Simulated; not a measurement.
Rows from a G0W0 calculation on TeWSe (2H monolayer) (G0W0 on PBEsol, plane waves, PAW; PAW set soft_1; 6×6×1 mesh, 347 empty bands, screening to 65 eV, PAW set soft_1 files), in eV. Spin-orbit coupling is left out.

```
row                      k  band   start       Σx  Σc at the solution      Vxc
  A  (0.167, 0.167, 0.000)    v1  -5.410  -18.809               1.127  -17.639
  B  (0.167, 0.167, 0.000)    c2  -2.553  -14.119              -3.952  -18.715
  C  (0.333, 0.333, 0.000)    c1  -3.325  -15.230              -3.668  -19.580
  D  (0.167, 0.167, 0.000)    c1  -3.474  -12.874              -3.284  -16.726
  E  (0.333, 0.333, 0.000)    v1  -4.967  -17.782               0.445  -17.333
  F  (0.333, 0.333, 0.000)    c2  -2.578  -12.791              -3.706  -17.114
```

Question: Work out each quasiparticle level and how far it moved.

The quasiparticle equation reads E = start + Σx + Σc(E) − Vxc.

```
row  E (eV)  shift (eV)
  A  -5.453      −0.043
  B  -1.909      +0.644
  C  -2.644      +0.681
  D  -2.907      +0.567
  E  -4.971      −0.004
  F  -1.961      +0.617
```

The gap over the computed points goes from 1.49 eV to 2.06 eV.

Limits: not at the basis limit; coarse mesh for a sheet; no spin-orbit coupling.

Cost of the run (G0W0, PBEsol, TeWSe, 3 atoms, k-mesh 6×6×1, cutoff 420 eV, 347 empty bands, screening cutoff 65 eV, contour deformation): 3.4 min of wall time on 4 threads of Arm Neoverse V1, shared host.

[Paths, hosts, dates, memory and timing lines, banners, echoed tables and standing remarks are left out of the program output.]

[Logs are printed without paths, hosts, clocks, repeated set-up lines and the standing remarks that a program may print on its own settings, such as how far it seeks lower states.]

[Runs of the session that timed out or met a known fault of the program may be left out.]

[Cells called generated may have been cut or substituted from an entry of the Crystallography Open Database or the Materials Project.]

[Hosts, paths, dates, database ids (printed as entryN), source tags and the programs' standing remarks are cut or masked in the printed files.]
